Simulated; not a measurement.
# Al2Te3Se2: complex band structure, part 2 of 2

Wanted: the relaxed cell of Al2Te3Se2, its band edges and its decay constants. It is built by putting Se for part of the Te in the Al2Te5 structure of space group C2/m, with the volume rescaled by atomic radii. The parent structure comes from the Materials Project.

r2SCAN DFT, plane waves, PAW files (the session's first sound run).

So far, gap on path (eV): step 3 (the bulk crystal and its band edges) 1.57.

The structure was built from a prototype and need not be the compound's stable phase.

### 7. Band edges at another level, cutoff 420 eV

This step: PBE DFT, plane waves, PAW files.

The edges again with PBE, at the same atoms. Against that run the cutoff is 420 eV against 500.

The input, input.yaml:

```yaml
crystal:
  lattice:
    - [6.8564098842, -2.0194833486, -0.0124937107]
    - [6.8564098842, 2.0194833486, -0.0124937107]
    - [-6.0763610302, 0.0, 7.9781996261]
  atoms:
    - { symbol: Al, position: [0.3715487958, 0.3715487958, 0.6035992251] }
    - { symbol: Al, position: [0.6335656986, 0.6335656986, 0.4056336789] }
    - { symbol: Se, position: [0.5717502871, 0.5717502871, 0.853481623] }
    - { symbol: Te, position: [0.4203040077, 0.4203040077, 0.1177128527] }
    - { symbol: Te, position: [0.0043543096, 0.0043543096, -0.0119594359] }
    - { symbol: Te, position: [0.178468122, 0.178468122, 0.6070143081] }
    - { symbol: Se, position: [0.8200087792, 0.8200087792, 0.4245177481] }
kpoints:
  mp_grid: { grid: [6, 6, 4] }
  band_path: { path: [VBM, CBM], npoints: 30 }
scf:
  occupations: { method: fixed }
hamiltonian:
  xc: pbe
output:
  eigenvalues: true
```

Launch:

```console
$ dft run input.yaml --threads 2 --pin off --max-ram 4096MiB --backend cpu --events-out ev --progress --plain --runs-dir out
```

Run time: 2.5 min. Hardware: 2 threads of Arm Neoverse V1, shared host; peak memory 0.68 GiB.

Numbers from this step:

```yaml
free_energy: -32956.2910 eV
fermi_energy: 5.939 eV
gap_on_the_k_mesh: 1.307 eV
gap_on_path: 1.259 eV, by band count; negative where bands overlap
direct_gap_on_path: 1.376 eV
edge_places_on_path: 0, 0.5579 1/A along the path
```

The electronic bands at the labelled points (eV, zero at the Fermi level (highest filled level under fixed occupations); v1 is the highest filled band, c1 the lowest empty one):

```csv
point,v4,v3,v2,v1,c1,c2,c3,c4
VBM,-1.50,-0.69,-0.67,0.00,1.38,1.66,2.03,2.91
halfway,-1.39,-0.90,-0.76,-0.43,1.62,1.72,2.10,2.58
CBM,-1.38,-0.75,-0.68,-0.41,1.26,1.76,2.02,2.57
```

The searched edges give 1.26 eV, under the 1.31 eV of the mesh, which misses an edge.

Between step 3 and this run (PBE and cutoff 420 eV) the value for the gap on path moves from 1.57 eV to 1.26 eV.

### 8. Complex bands at another level, cutoff 420 eV

This step: PBE DFT, plane waves, PAW files; complex bands by layer matching along the plane's normal.

The complex bands at that level, over its own gap, at (0, 0) and (0, 0.224).

The input, input.yaml:

```yaml
crystal:
  lattice:
    - [4.038966697, 0.0, 0.0]
    - [2.019483349, 6.856421267, 0.0]
    - [2.019483349, 0.76553252, 7.967114089]
  atoms:
    - { symbol: Al, position: [0.6284512042, 0.1394983665, 0.6035992251] }
    - { symbol: Al, position: [0.3664343014, 0.8614977183, 0.4056336789] }
    - { symbol: Se, position: [0.4282497129, 0.2900189512, 0.853481623] }
    - { symbol: Te, position: [0.5796959923, 0.7228951627, 0.1177128527] }
    - { symbol: Te, position: [0.9956456904, 0.0206680551, 0.9880405641] }
    - { symbol: Te, position: [0.821531878, 0.7499219359, 0.6070143081] }
    - { symbol: Se, position: [0.1799912208, 0.2154998103, 0.4245177481] }
kpoints:
  mp_grid: { grid: [6, 6, 6] }
scf:
  occupations: { method: fixed }
hamiltonian:
  xc: pbe
output:
  eigenvalues: true
  transmission:
    leads: [[0, 0]]
    kpoints: [[0.0, 0.0], [0.0, 0.224]]
    e_range: [-1.0, 2.26]
    de: 0.07
```

The job ended after 89 s (2 threads; peak memory 0.95 GiB; 2.9 min of CPU time).

This step gave:

```yaml
gap_on_the_k_mesh: 1.279 eV
level_to_which_the_leads_are_filled: 0.6395 eV from the Fermi level
decay_constant_at_the_filling_level_zone_centre: 0.2113 Å⁻¹
decay_constant_at_the_filling_level_slowest_listed_point: 0.2045 Å⁻¹
```

K parallel (0, 0); values up to 1.5 1/Å, a degenerate pair printed once or twice; energies at which all values exceed this have no row. Table of Im kz of the slowest decaying states by energy, zero at the highest filled level on the SCF mesh:

| energy (eV) | decay 1 (Å⁻¹) | decay 2 (Å⁻¹) | decay 3 (Å⁻¹) | decay 4 (Å⁻¹) |
| --- | --- | --- | --- | --- |
| -1.00 | 0.0906 | 0.154 | 0.222 | 0.587 |
| -0.86 | 0.137 | 0.151 | 0.588 | 0.804 |
| -0.72 | 0.110 | 0.178 | 0.589 | 0.794 |
| -0.58 | 0.0191 | 0.161 | 0.203 | 0.218 |
| -0.51 | 0.200 | 0.230 | 0.259 | 0.589 |
| -0.37 | 0.248 | 0.256 | 0.329 | 0.588 |
| -0.23 | 0.261 | 0.297 | 0.375 | 0.586 |
| -0.09 | 0.271 | 0.332 | 0.407 | 0.584 |
| -0.02 | 0.275 | 0.347 | 0.420 | 0.582 |
| 0.05 | 0.0787 | 0.279 | 0.362 | 0.431 |
| 0.19 | 0.145 | 0.286 | 0.391 | 0.449 |
| 0.26 | 0.165 | 0.289 | 0.405 | 0.456 |
| 0.40 | 0.192 | 0.295 | 0.434 | 0.466 |
| 0.54 | 0.207 | 0.302 | 0.466 | 0.468 |
| 0.68 | 0.213 | 0.314 | 0.423 | 0.475 |
| 0.82 | 0.211 | 0.352 | 0.473 | 0.560 |
| 0.96 | 0.201 | 0.334 | 0.467 | 0.557 |
| 1.03 | 0.192 | 0.325 | 0.462 | 0.550 |
| 1.17 | 0.165 | 0.302 | 0.450 | 0.529 |
| 1.31 | 0.107 | 0.272 | 0.433 | 0.510 |
| 1.45 | 0.224 | 0.410 | 0.494 | 0.545 |
| 1.59 | 0.184 | 0.380 | 0.481 | 0.541 |
| 1.73 | 0.0788 | 0.274 | 0.339 | 0.470 |
| 1.80 | 0.0496 | 0.298 | 0.311 | 0.464 |
| 1.94 | 0.117 | 0.221 | 0.323 | 0.452 |
| 2.08 | 0.144 | 0.333 | 0.439 | 0.521 |
| 2.22 | 0.150 | 0.222 | 0.336 | 0.425 |

K parallel (0, 0.224); values up to 1.5 1/Å, a degenerate pair printed once or twice; energies at which all values exceed this have no row. Im kz of the slowest decaying states against energy, zero at the highest filled level on the SCF mesh:

```csv
energy (eV),decay 1 (Å⁻¹),decay 2 (Å⁻¹),decay 3 (Å⁻¹),decay 4 (Å⁻¹)
-1.00,0.0823,0.121,0.216,0.274
-0.79,0.0718,0.163,0.237,0.565
-0.51,0.168,0.261,0.276,0.550
-0.30,0.192,0.313,0.358,0.535
-0.09,0.207,0.336,0.405,0.520
-0.02,0.0735,0.210,0.341,0.415
0.12,0.141,0.214,0.347,0.431
0.40,0.196,0.213,0.347,0.449
0.61,0.205,0.210,0.338,0.454
0.82,0.187,0.207,0.322,0.451
1.10,0.133,0.174,0.289,0.428
1.31,0.0998,0.252,0.410,0.418
1.52,0.0830,0.213,0.386,0.392
1.73,0.112,0.179,0.331,0.373
2.01,0.163,0.181,0.198,0.346
2.22,0.149,0.211,0.211,0.304
```

At the listed wavevectors the last open channel is at -0.02 eV and the next at +1.31 eV on the grid. At +0.61 eV, the grid energy nearest the filling level (the middle of the gap on the SCF mesh), the slowest state at the listed wavevectors decays with κ = 0.204 Å⁻¹, its amplitude falling by e over 4.9 Å; the first such run, plane (001), gave 0.228 Å⁻¹.

### 9. Results

```json
{"band gap": "1.57 eV", "least decay constant at mid-gap, normal to (001)": "0.228 Å⁻¹", "least decay constant at mid-gap, normal to (100)": "0.252 Å⁻¹", "least decay constant on a mesh, normal to (001)": "0.226 Å⁻¹", "least decay constant, PBE": "0.204 Å⁻¹"}
```

With r2SCAN, the slowest decay at the wavevectors tried is κ = 0.228 Å⁻¹, normal to (001). Through such a film the transmission near mid-gap falls as exp(−2κd), a factor of ten every 5.0 Å. The directions tried decay at nearly the same rate. A free electron under a barrier of half the gap would need a mass of 0.25 mₑ to decay at this rate. The slowest decay isn't at the zone centre. With PBE the gap goes from 1.57 to 1.26 eV and the decay constant, over the first 2 listed wavevectors (which shift with the band edges), from 0.228 to 0.204 Å⁻¹. The compound is made up by substitution; its stability against other phases and against distortions of the cell's symmetry was not tested. r2SCAN still narrows gaps, if less than LDA and GGA do, while spin-orbit coupling, left out here, narrows them in compounds of heavy elements, so the error in κ can go either way.

[Logs are printed without paths, hosts, clocks, repeated set-up lines and the standing remarks that a program may print on its own settings, such as how far it seeks lower states.]

[Hosts, paths, dates, database ids (printed as entryN), source tags and the programs' standing remarks are cut or masked in the printed files.]

[New means built here by substitution; the compound itself may be known and measured.]
